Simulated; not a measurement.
## SnSe (model cell, started as zinc blende), mode at q = (0, -0.5, -0.5) of 57.8i cm⁻¹, pattern of space group no. 4: energy from the parent against largest atomic shift, fitted and tested on a withheld row

System: SnSe (model cell, started as zinc blende), mode at q = (0, -0.5, -0.5) of 57.8i cm⁻¹, pattern of space group no. 4, 2 Sn and 2 Se in the cell. Cell as run: a = 4.709, b = 4.709, c = 6.659 Å, angles 90.0, 90.0, 90.0°, 4 atoms. From the study “What SnSe (model cell, started as zinc blende) distorts into”.

Method: DFT PBEsol, scalar-relativistic, plane waves, PAW. Settings shared by all rows: cutoff 420 eV, Methfessel-Paxton occupations, smearing width 0.15 eV. Each path keeps the symmetry of its pattern, so a lower phase may lie along a pattern not tried. Spin-orbit coupling is left out, which can matter for the heavy elements here. A phonon run warned that its eigensolver left some bands unconverged in a pass. The starting cell was built on a prototype and not taken from a measurement, so the phase need not exist.

Results; the value marked ? is withheld:

```csv
largest atomic shift (Å),energy from the parent (meV/atom)
0,0.00
0.04,-0.37
0.08,-1.46
0.14,?
0.22,-8.37
0.32,-11.94
0.45,-8.38
0.6,14.57
```

What energy from the parent should the row at largest atomic shift = 0.14 Å hold? Fit a suitable law to the other rows.

**Law.** Measured from the parent, where it is zero, the energy is expanded in even powers of the amplitude, as for a mode whose two signs are alike. In symbols, E = c2 u² + c4 u⁴ + c6 u⁶, with energy from the parent in meV/atom.

**Fit.** Least squares on 6 rows gives c2 = -218.468, c4 = 1077.5 and c6 = -995.204.

```csv
largest atomic shift (Å),computed,fit,computed − fit
0.04,-0.37,-0.347,-0.023
0.08,-1.46,-1.354,-0.106
0.22,-8.37,-8.163,-0.207
0.32,-11.94,-12.141,0.201
0.45,-8.38,-8.319,-0.061
0.6,14.57,14.563,0.007
```

The quadratic term is negative, so the parent is unstable along this mode; the fit's minimum lies at u = 0.349 Å, 12.4 meV/atom down.

**Prediction.** At largest atomic shift = 0.14 Å the law predicts -3.876 meV/atom. The computed value is -4.15 meV/atom, 0.274 below the prediction (7.1 % of it). The row lies between fitted rows, so this is an interpolation. The miss is 2.1 times the rms residual of the fit, 0.128.

Wall times in the study that this comes from, which may hold more runs than are used here (PBEsol, SnSe, cutoff 420 eV), all on 4 threads of Arm Neoverse V2, shared host:

| run | atoms | k-mesh | q-mesh | runs | wall time |
| --- | --- | --- | --- | --- | --- |
| SCF | 2 | 6×6×6 | – | 1 | 1.2 s |
| cell relaxation | 2 | 10×10×10 | – | 1 | 6.4 s |
| cell relaxation | 2 | 12×12×12 | – | 1 | 7.7 s |
| SCF | 2 | 12×12×12 | – | 1 | 2.2 s |
| DFPT phonons | 2 | 12×12×12 | – | 1 | 18 s |
| DFPT phonons | 2 | 12×12×12 | 4×4×4 | 1 | 7.6 min |
| SCF | 4 | 8×8×6 | – | 25 | 5.6 to 13 s each |
| cell relaxation | 4 | 8×8×6 | – | 2 | 2.6 to 2.9 min each |
| cell relaxation | 2 | 10×12×12 | – | 1 | 34 s |
| DFPT phonons | 2 | 10×12×12 | – | 1 | 39 s |
| cell relaxation | 4 | 12×12×6 | – | 1 | 12 s |
| DFPT phonons | 4 | 12×12×6 | – | 1 | 1.8 min |

[Logs are printed without paths, hosts, clocks, repeated set-up lines and the standing remarks that a program may print on its own settings, such as how far it seeks lower states.]

[Hosts, paths, dates, database ids (printed as entryN), source tags and the programs' standing remarks are cut or masked in the printed files.]
